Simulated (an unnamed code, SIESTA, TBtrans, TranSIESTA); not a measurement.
# Transport through 1 layer of Cu in Al(111), on the host's in-plane sites (relaxed at zero bias, lead layers held), part 2 of 5

Which level of theory is enough for the transmission of 1 layer of Cu in Al(111), on the host's in-plane sites (relaxed at zero bias, lead layers held)? The current runs along the third cell vector; the first and last atoms are layers of the leads.

SIESTA 5.4.2, the unnamed code, TranSIESTA 5.4.2 and TBtrans 5.4.2; PBE, numerical atomic orbitals (DZP), PseudoDojo norm-conserving files converted to PSML; other levels are named step by step (the session's first sound run).

So far, transmission at the Fermi level: step 3 (the same cell by plane waves) 0.841.

In doubt: a PseudoDojo file used here is known to give poor structures and forces (step 5), which bears on pressures, cells, forces and phonons.

## 4. The electrode

This step: PBE, numerical atomic orbitals (DZP), PseudoDojo norm-conserving files converted to PSML; periodic bulk run (SIESTA 5.4.2).

System of this step: principal layer of the lead. The cell holds 3 atoms: 3 Al. Cell: a = 2.857 Å, b = 2.857 Å, c = 6.997 Å, α = 90.0°, β = 90.0°, γ = 60.0°. The structure's axis is c.

The half-infinite leads enter through self-energies, which come from the Hamiltonian of one bulk principal layer. This run also gives the lead's Fermi level, to which the junction is matched.

File ELEC.fdf:

```
SystemLabel ELEC
NumberOfAtoms 3
NumberOfSpecies 2
%block ChemicalSpeciesLabel
  1 13 Al
  2 29 Cu
%endblock ChemicalSpeciesLabel
LatticeConstant 1.0 Ang
%block LatticeVectors
  2.856711 0.000000 0.000000
  1.428356 2.473985 0.000000
  0.000000 0.000000 6.997485
%endblock LatticeVectors
AtomicCoordinatesFormat Ang
%block AtomicCoordinatesAndAtomicSpecies
  0.000000 0.000000 1.166248 1
  1.428356 0.824662 3.498743 1
  2.856711 1.649323 5.831238 1
%endblock AtomicCoordinatesAndAtomicSpecies
XC.Functional GGA
XC.Authors PBE
PAO.BasisSize DZP
PAO.EnergyShift 0.01 Ry
PAO.SplitNorm 0.15
Mesh.Cutoff 300 Ry
ElectronicTemperature 300 K
Spin non-polarized
MaxSCFIterations 200
SCF.MustConverge true
SCF.DM.Tolerance 0.0001
SCF.H.Tolerance 0.001 eV
SCF.Mixer.Method Pulay
SCF.Mixer.Weight 0.05
SCF.Mixer.History 10
WriteMullikenPop 1
%block kgrid.MonkhorstPack
  10 0 0 0.0
  0 10 0 0.0
  0 0 14 0.0
%endblock kgrid.MonkhorstPack
Diag.ParallelOverK true
TS.HS.Save true
TS.DE.Save true
```

Run with:

```
$ OMP_NUM_THREADS=1 mpirun -n 4 siesta ELEC.fdf > dzp.lead.out
```

The log of the run:

```text
[set-up: chosen lines alone; mixer, timer, moment and ruler lines and repeats of a warning are left out throughout]
                           *  WELCOME TO SIESTA  *
reinit: Reading from file ELEC.fdf
reinit: System Label: ELEC
Semicore shell(s) with  8 electrons included in the valence for Cu
%block PAO.Basis                 # Define Basis set
# WARNING: This information might be incomplete!
Al                    2                    # Species label, number of l-shells
 n=3   0   2                         # n, l, Nzeta
   6.130      4.449
   1.000      1.000
 n=3   1   2 P   1                   # n, l, Nzeta, Polarization, NzetaPol
   7.969      5.883
   1.000      1.000
Cu                    5                    # Species label, number of l-shells
 n=3   0   1                         # n, l, Nzeta
   2.152
   1.000
 n=4   0   2                         # n, l, Nzeta
   6.292      4.520
   1.000      1.000
 n=3   1   1                         # n, l, Nzeta
   2.384
   1.000
 n=4   1   1                         # n, l, Nzeta
   6.292
   1.000
 n=3   2   2                         # n, l, Nzeta
   4.057      2.474
   1.000      1.000
%endblock PAO.Basis
siesta: System type = bulk
initatomlists: Number of atoms, orbitals, and projectors:      3    39    54
redata: Spin configuration                          = none
redata: Mesh Cutoff                                 =   300.0000 Ry
redata: Max. number of SCF Iter                     =      200
Total number of electrons:     9.000000
siesta: k-grid: Number of k-points = 760
Attempting to read DM from file... Failed...
InitMesh: MESH = 30 x 30 x 80 = 72000
InitMesh: Mesh cutoff (required, used) =   300.000   361.242 Ry
[...]
iscf     Eharris(eV)        E_KS(eV)     FreeEng(eV)     dDmax    Ef(eV) dHmax(eV)
   scf:    1     -180.319124     -188.918790     -188.922199  1.649221 -4.521791  0.068794
   scf:    2     -188.919478     -188.919135     -188.922557  0.001821 -4.523583  0.065164
   scf:    3     -188.924867     -188.922080     -188.925721  0.031044 -4.556477  0.000705
   scf:    4     -188.922084     -188.922082     -188.925721  0.000237 -4.556324  0.000385
   scf:    5     -188.922082     -188.922082     -188.925721  0.000096 -4.556555  0.000046
SCF Convergence by DM+H criterion
max |DM_out - DM_in|         :     0.0000958990
max |H_out - H_in|      (eV) :     0.0000458964
SCF cycle converged after 5 iterations
[...]
siesta: E_KS(eV) =             -188.9221
[...]
Max    0.000048    constrained
[...]
siesta: Final energy (eV):
siesta:  Band Struct. =     -82.033378
siesta:       Kinetic =      69.323044
siesta:       Hartree =       0.282151
siesta:         Edftu =       0.000000
siesta:       Eso     =       0.000000
siesta:    Ext. field =       0.000000
siesta:         Exch. =     -75.419854
siesta:         Corr. =     -12.986038
siesta:     Bulk bias =       0.000000
siesta:   Exch.-corr. =     -88.405892
siesta:  Ion-electron =     -63.379300
siesta:       Ion-ion =    -106.742085
siesta:       Ekinion =       0.000000
siesta: D3 dispersion =       0.000000
siesta:         Total =    -188.922082
siesta:         Fermi =      -4.556555
[...]
WARNING: BASIS_ENTHALPY and BASIS_HARRIS_ENTHALPY files are deprecated. They will be removed in future releases.
[...]
Mulliken Atomic Populations:
Atom #   charge [q] valence [e]  Species
     1     0.000002    2.999998  Al
     2    -0.000005    3.000005  Al
     3     0.000002    2.999998  Al
--------------------
 Total    -0.000000
[...]
Job completed
Job completed
```

This step gave:

```yaml
free_energy: -188.9257 eV
fermi_energy: -4.557 eV
orbitals: 39
largest_coupling_past_the_next_principal_layer: 1.08e-7 eV
```

SIESTA lists orbital radii in bohr. The longest on the lead's atoms, 7.97 bohr, is 4.22 Å, so two such orbitals overlap up to 8.43 Å; the nearest atoms of layers two apart are 9.47 Å apart. The projectors of the pseudopotentials let the Hamiltonian reach a little farther than the overlap.

A principal layer may touch only the next one. The stored Hamiltonian's elements past the next layer are 1.1e-7 eV at most, small enough to leave out.

## 5. Self-consistent junction, 0 V, case PBE, DZP

This step: PBE, numerical atomic orbitals (DZP), PseudoDojo norm-conserving files converted to PSML; open system by non-equilibrium Green functions (TranSIESTA 5.4.2).

System of this step: 1 layer of Cu in Al(111), on the host's in-plane sites as built, then relaxed. The cell holds 15 atoms: 14 Al and 1 Cu. Its edges and angles: a = 2.857 Å, b = 2.857 Å, c = 34.361 Å, α = 90.0°, β = 90.0°, γ = 60.0°. Regions: left electrode layer, 3 atoms (3 Al); scattering region, 9 atoms (8 Al and 1 Cu); right electrode layer, 3 atoms (3 Al). The structure's axis is c.

The scattering region is made self-consistent with the leads attached; the density comes from a contour in the complex plane, and the charge is free to flow in or out.

File DEV.fdf:

```
SystemLabel DEV
NumberOfAtoms 15
NumberOfSpecies 2
%block ChemicalSpeciesLabel
  1 13 Al
  2 29 Cu
%endblock ChemicalSpeciesLabel
LatticeConstant 1.0 Ang
%block LatticeVectors
  2.856711 0.000000 0.000000
  1.428356 2.473985 0.000000
  0.000000 0.000000 34.360938
%endblock LatticeVectors
AtomicCoordinatesFormat Ang
%block AtomicCoordinatesAndAtomicSpecies
  0.000000 0.000000 1.166248 1
  1.428356 0.824662 3.498743 1
  2.856711 1.649323 5.831238 1
  -0.000000 -0.000000 8.167297 1
  1.428355 0.824662 10.511447 1
  2.856713 1.649324 12.837043 1
  -0.000000 0.000000 14.847733 2
  1.428354 0.824661 16.858775 1
  2.856712 1.649323 19.184645 1
  0.000000 0.000000 21.529053 1
  1.428356 0.824662 23.870846 1
  2.856711 1.649323 26.190202 1
  0.000000 0.000000 28.529700 1
  1.428356 0.824662 30.862196 1
  2.856711 1.649323 33.194691 1
%endblock AtomicCoordinatesAndAtomicSpecies
XC.Functional GGA
XC.Authors PBE
PAO.BasisSize DZP
PAO.EnergyShift 0.01 Ry
PAO.SplitNorm 0.15
Mesh.Cutoff 300 Ry
ElectronicTemperature 300 K
Spin non-polarized
MaxSCFIterations 200
SCF.MustConverge true
SCF.DM.Tolerance 0.002
SCF.H.Tolerance 0.03 eV
TS.SCF.DM.Tolerance 0.0001
TS.SCF.H.Tolerance 2.205e-04 Ry
SCF.Mixer.Method Pulay
SCF.Mixer.Weight 0.05
SCF.Mixer.History 10
WriteMullikenPop 1
%block kgrid.MonkhorstPack
  10 0 0 0.0
  0 10 0 0.0
  0 0 2 0.0
%endblock kgrid.MonkhorstPack
%block TS.Elecs
  Left
  Right
%endblock TS.Elecs
%block TS.Elec.Left
  HS ELEC.TSHS
  DM-init bulk
  chemical-potential Left
  semi-inf-direction -A3
  electrode-position 1
  bulk true
  Eta 0.0001 eV
  Out-of-core true
  tbt.Out-of-core false
%endblock TS.Elec.Left
%block TS.Elec.Right
  HS ELEC.TSHS
  DM-init bulk
  chemical-potential Right
  semi-inf-direction +A3
  electrode-position end -1
  bulk true
  Eta 0.0001 eV
  Out-of-core true
  tbt.Out-of-core false
%endblock TS.Elec.Right
%block TS.ChemPots
  Left
  Right
%endblock TS.ChemPots
%block TS.ChemPot.Left
  mu V/2
  contour.eq
    begin
      C-Left
      T-Left
    end
%endblock TS.ChemPot.Left
%block TS.Contour.C-Left
  part circle
  from -130.0 eV + V/2 to -10 kT + V/2
  points 40
  method g-legendre
%endblock TS.Contour.C-Left
%block TS.Contour.T-Left
  part tail
  from prev to inf
  points 10
  method g-fermi
%endblock TS.Contour.T-Left
%block TS.ChemPot.Right
  mu -V/2
  contour.eq
    begin
      C-Right
      T-Right
    end
%endblock TS.ChemPot.Right
%block TS.Contour.C-Right
  part circle
  from -130.0 eV - V/2 to -10 kT - V/2
  points 40
  method g-legendre
%endblock TS.Contour.C-Right
%block TS.Contour.T-Right
  part tail
  from prev to inf
  points 10
  method g-fermi
%endblock TS.Contour.T-Right
TS.Elecs.Neglect.Principal true
TS.Contours.Eq.Pole 2.5 eV
%block TS.Contours.nEq
  neq
%endblock TS.Contours.nEq
%block TS.Contour.nEq.neq
  part line
  from -|V|/2 - 5 kT to |V|/2 + 5 kT
  delta 0.02 eV
  method mid-rule
%endblock TS.Contour.nEq.neq
Diag.ParallelOverK true
SaveElectrostaticPotential true
DM.UseSaveDM true
SolutionMethod transiesta
TS.Voltage 0 eV
TS.SCF.dQ.Converge false
TS.Contours.nEq.Eta 0.005 eV
```

Run with:

```
$ OMP_NUM_THREADS=1 mpirun -n 4 siesta DEV.fdf > dzp.scf0.out
```

The log of the run:

```text
[set-up: chosen lines alone; mixer, timer, moment and ruler lines and repeats of a warning are left out throughout]
                           *  WELCOME TO SIESTA  *
reinit: Reading from file DEV.fdf
reinit: System Label: DEV
Semicore shell(s) with  8 electrons included in the valence for Cu
# WARNING: This information might be incomplete!
siesta: System type = bulk
initatomlists: Number of atoms, orbitals, and projectors:     15   201   270
redata: Spin configuration                          = none
redata: Mesh Cutoff                                 =   300.0000 Ry
redata: Max. number of SCF Iter                     =      200
Total number of electrons:    61.000000
siesta: k-grid: Number of k-points = 116
Electrode: Left has very few k-points in the semi-infinite direction, at least 20 is recommended.
ts: Voltage                                         =    0.0000 Volts
ts: Electronic temperature                          =  300.000000 K
ts: Solution method                                 =    BTD
ts:           >> Electrodes <<
ts: >> Left
ts:   Semi-infinite direction for electrode         = negative wrt. E3
ts:   Chemical shift                                =    0.000000 eV
ts:   Electronic temperature                        =  300.000000 K
ts:   Bulk H, S in electrode region                 =    T
ts: >> Right
ts:   Semi-infinite direction for electrode         = positive wrt. E3
ts:   Chemical shift                                =    0.000000 eV
ts:   Electronic temperature                        =  300.000000 K
ts:   Bulk H, S in electrode region                 =    T
ts:            >> Residual contour <<
ts:    Number of poles                              =   16
ts:          >> Equilibrium contour <<
 Left principal cell is extending out with 384 elements:
    Atom 3 connects with atom 1
    Orbital 37 connects with orbital 11
    Hamiltonian value: |H(37,6368)|@R=2 =  0.108E-06 eV
    Overlap          :  S(37,6368)|@R=2 =   0.00
 Right principal cell is extending out with 384 elements:
    Atom 1 connects with atom 3
    Orbital 11 connects with orbital 37
    Hamiltonian value: |H(11,9826)|@R=-2 =  0.108E-06 eV
    Overlap          :  S(11,9826)|@R=-2 =   0.00
Attempting to read DM, EDM from TSDE file... Failed...
Attempting to read DM from file... Failed...
transiesta: Initialization run using siesta
InitMesh: MESH = 30 x 30 x 360 = 324000
InitMesh: Mesh cutoff (required, used) =   300.000   303.373 Ry
[...]
iscf     Eharris(eV)        E_KS(eV)     FreeEng(eV)     dDmax    Ef(eV) dHmax(eV)
   scf:    1     4778.665517    -2460.749493    -2460.762541  1.946931 -3.039939**********
   scf:    2   118838.472142    29294.580782    29294.573088 15.875583-28.755485**********
   scf:    3   -17901.418604    -2411.348982    -2411.366367 14.030678 -7.373632**********
   scf:    4     4090.449861    -4138.956309    -4138.976304  1.779610 -1.380833755.267505
   scf:    5    -6458.543727    -5522.419014    -5522.430230  0.344380 -2.826464368.404088
   scf:    6    -5785.475250    -5659.242721    -5659.252088  0.026738 -3.152684314.019599
   scf:    7    -5986.754778    -6028.984481    -6028.993508  0.131281 -4.595550 44.215808
   scf:    8    -3113.571407    -5036.045131    -5036.061067  0.148901 -7.322097544.025022
   scf:    9    -5773.433343    -5428.851391    -5428.863115  0.045963 -6.766756422.721154
   scf:   10    -5265.103649    -5348.696607    -5348.709790  0.056820 -6.871600454.330597
   scf:   11    -5709.591476    -5536.923396    -5536.935151  0.065383 -6.624538392.303427
   scf:   12    -6098.138770    -6037.943280    -6037.954629  0.089931 -4.887142 28.941824
   scf:   13    -6039.492104    -6038.765867    -6038.777366  0.004833 -4.852800 23.027685
   scf:   14    -6040.353004    -6039.861132    -6039.873259  0.009110 -4.794916  8.542365
   scf:   15    -6034.382528    -6038.520418    -6038.532639  0.011542 -4.649663 21.444502
   scf:   16    -6039.836769    -6040.285077    -6040.297399  0.010208 -4.693211  2.957965
   scf:   17    -6040.076177    -6040.219448    -6040.231503  0.009164 -4.718336  5.352832
   scf:   18    -6040.125295    -6040.236713    -6040.249259  0.003857 -4.672639  3.761538
   scf:   19    -6039.963051    -6040.185565    -6040.197556  0.004014 -4.722431  6.508701
   scf:   20    -6039.935065    -6040.239954    -6040.252591  0.007146 -4.651391  4.943372
   scf:   21    -6040.294900    -6040.290475    -6040.303307  0.006294 -4.700469  5.102852
   scf:   22    -6040.173844    -6040.332994    -6040.345394  0.010203 -4.762098  2.967411
   scf:   23    -6040.327916    -6040.330868    -6040.343271  0.005330 -4.782670  3.262730
   scf:   24    -6040.363829    -6040.368638    -6040.381305  0.001645 -4.775536  0.360280
[... further lines left out ...]
ts-q:    42.052     8.033     0.975     8.033     0.971  0.310E-01
ts-scf:    6    -6232.686148    -6232.939689    -6232.939689  0.016760 -4.836141  1.300919
ts-q:    42.045     8.033     0.969     8.033     0.982  0.295E-01
ts-scf:    7    -6233.022370    -6232.986752    -6232.986752  0.004215 -4.836141  0.737267
ts-q:    42.034     8.033     0.954     8.033     0.975 -0.378E-02
ts-scf:    8    -6232.221306    -6232.617175    -6232.617175  0.005912 -4.836141  0.557989
ts-q:    42.043     8.033     0.965     8.033     0.974  0.152E-01
ts-scf:    9    -6233.037571    -6232.828604    -6232.828604  0.005167 -4.836141  0.555535
ts-q:    42.043     8.033     0.964     8.033     0.974  0.140E-01
ts-scf:   10    -6232.806799    -6232.818028    -6232.818028  0.000296 -4.836141  0.479963
ts-q:    42.036     8.033     0.959     8.033     0.971 -0.122E-03
ts-scf:   11    -6232.503398    -6232.664848    -6232.664848  0.002395 -4.836141  0.167613
ts-q:    42.040     8.033     0.961     8.033     0.974  0.719E-02
ts-scf:   12    -6232.831730    -6232.746747    -6232.746747  0.001256 -4.836141  0.161216
ts-q:    42.039     8.033     0.959     8.033     0.974  0.530E-02
ts-scf:   13    -6232.714453    -6232.731106    -6232.731106  0.001097 -4.836141  0.093497
ts-q:    42.037     8.033     0.958     8.033     0.974  0.202E-02
ts-scf:   14    -6232.657019    -6232.694869    -6232.694869  0.000550 -4.836141  0.008244
ts-q:    42.037     8.033     0.958     8.033     0.973  0.159E-02
ts-scf:   15    -6232.683188    -6232.689131    -6232.689131  0.000283 -4.836141  0.017564
ts-q:    42.037     8.033     0.958     8.033     0.973  0.177E-02
ts-scf:   16    -6232.693439    -6232.691244    -6232.691244  0.000094 -4.836141  0.009539
ts-q:    42.037     8.033     0.958     8.033     0.973  0.184E-02
ts-scf:   17    -6232.693067    -6232.692140    -6232.692140  0.000036 -4.836141  0.002963
SCF Convergence by DM+H criterion
max |DM_out - DM_in|         :     0.0000358984
max |H_out - H_in|      (eV) :     0.0029626653
     Q(TS) - Q(dev)          :     0.0018432300
SCF cycle converged after 17 iterations
[...]
siesta: E_KS(eV) =            -6040.2842
[...]
Max    0.240127    constrained
[...]
Max    0.072845    constrained
[...]
transiesta: Charge distribution, target =     61.00000
Total charge                  [Q]  :     61.00184
Device                        [D]  :     42.03711
Left                          [E1] :     8.03298
Left                 / device [C1] :     0.95833
Right                         [E2] :     8.03298
Right                / device [C2] :     0.97342
Other                         [O]  :      0.96702
Excess charge                [dQ]  :  1.84323E-03
[...]
siesta: Final energy (eV):
siesta:  Band Struct. =   -1179.814888
siesta:       Kinetic =    2684.340788
siesta:       Hartree =   11264.800898
siesta:         Edftu =       0.000000
siesta:       Eso     =       0.000000
siesta:    Ext. field =       0.000000
siesta:         Exch. =    -953.947756
siesta:         Corr. =     -92.461362
siesta:     Bulk bias =       0.000000
siesta:   Exch.-corr. =   -1046.409118
siesta:  Ion-electron =  -25325.317600
siesta:       Ion-ion =    6382.300810
siesta:       Ekinion =       0.000000
siesta: D3 dispersion =       0.000000
siesta:         Total =   -6040.284222
ts:         E-dN  =       0.000000
ts:     Band Stru =   -1021.144564
ts:       Kinetic =    2551.466320
ts:      Ion-elec =  -25384.851050
ts:         Total =   -6232.692140
siesta:         Fermi =      -4.836141
siesta: Atomic forces (eV/Ang):
siesta:      1   -0.000000    0.000000   -0.001892
siesta:      2   -0.000001   -0.000001   -0.008954
siesta:      3    0.000001   -0.000000   -0.240127
siesta:      4   -0.000000    0.000001    0.072845
siesta:      5   -0.000000   -0.000001    0.036345
siesta:      6    0.000006    0.000004    0.033590
siesta:      7   -0.000001   -0.000000    0.000229
siesta:      8    0.000004   -0.000005   -0.034568
siesta:      9   -0.000000    0.000001   -0.037619
siesta:     10    0.000000   -0.000000   -0.032087
siesta:     11   -0.000002   -0.000001   -0.011282
siesta:     12    0.000001    0.000002   -0.014516
siesta:     13   -0.000001   -0.000003    0.228821
siesta:     14    0.000000    0.000001    0.001937
siesta:     15    0.000001    0.000001    0.004676
siesta: ----------------------------------------
siesta:    Tot    0.000008   -0.000002   -0.002601
[...]
WARNING: BASIS_ENTHALPY and BASIS_HARRIS_ENTHALPY files are deprecated. They will be removed in future releases.
[...]
Mulliken Atomic Populations:
Atom #   charge [q] valence [e]  Species
     1     0.000007    2.999993  Al
     2     0.000432    2.999568  Al
     3     0.003905    2.996095  Al
     4     0.015395    2.984605  Al
     5     0.018694    2.981306  Al
     6    -0.261106    3.261106  Al
     7     0.443480   18.556520  Cu
     8    -0.260552    3.260552  Al
     9     0.019040    2.980960  Al
    10     0.012362    2.987638  Al
    11     0.005445    2.994555  Al
    12     0.004259    2.995741  Al
    13    -0.003375    3.003375  Al
    14     0.000164    2.999836  Al
    15     0.000009    2.999991  Al
--------------------
 Total    -0.001843
[...]
Job completed
Job completed
```

This step gave:

- orbitals: 201
- excess charge of the open region: 0.00184 e

The open region is not held to a fixed charge; it ends 0.0018 electron over neutrality, which is small.

(Part 2 of 5 ends here.)

[Logs are printed without paths, hosts, clocks, repeated set-up lines and the standing remarks that a program may print on its own settings, such as how far it seeks lower states.]

[Hosts, paths, dates, database ids (printed as entryN), source tags and the programs' standing remarks are cut or masked in the printed files.]

[The hand estimate by Mott's formula is printed only where it lies within 25 % of the full integral.]
